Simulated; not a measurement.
# Calculated records

```
SiAs3: relaxing a made-up structure
1.0
     5.83943    0.00000    0.00000
    -2.91972    5.05710    0.00000
     0.00000    0.00000    5.20530
As Si
6 2
Direct
  0.18222 0.36444 0.25000
  0.18222 0.81778 0.25000
  0.63556 0.81778 0.25000
  0.81778 0.63556 0.75000
  0.81778 0.18222 0.75000
  0.36444 0.18222 0.75000
  0.33333 0.66667 0.75000
  0.66667 0.33333 0.25000
# method: DFT, PBE, plane-wave PAW, files of the set soft_1, scalar-relativistic, no spin, cell and ions relaxed at zero pressure; PAW set soft_1 (and 1 further level or step)
# program: unnamed code
# settings of one run: cutoff 420 eV, 5×5×6 k-mesh, Fermi-Dirac occupations, smearing width 0.05 eV, PAW set soft 1
# cost: 2 runs, 39 s in all on 4 threads of Arm Neoverse V2, shared host (the runs of this entry)
# notes: Bands cross the Fermi level, so it is a metal or semimetal at this level.
# space group, relaxed: P6_3/mmc
# conventional cell: a = 5.839, b = 5.839, c = 5.205 Å; α = 90.0°, β = 90.0°, γ = 120.0°
# volume per atom: 19.21 Å³ (guess 17.70)
```

[Logs are printed without paths, hosts, clocks, repeated set-up lines and the standing remarks that a program may print on its own settings, such as how far it seeks lower states.]

[Hosts, paths, dates, database ids (printed as entryN), source tags and the programs' standing remarks are cut or masked in the printed files.]
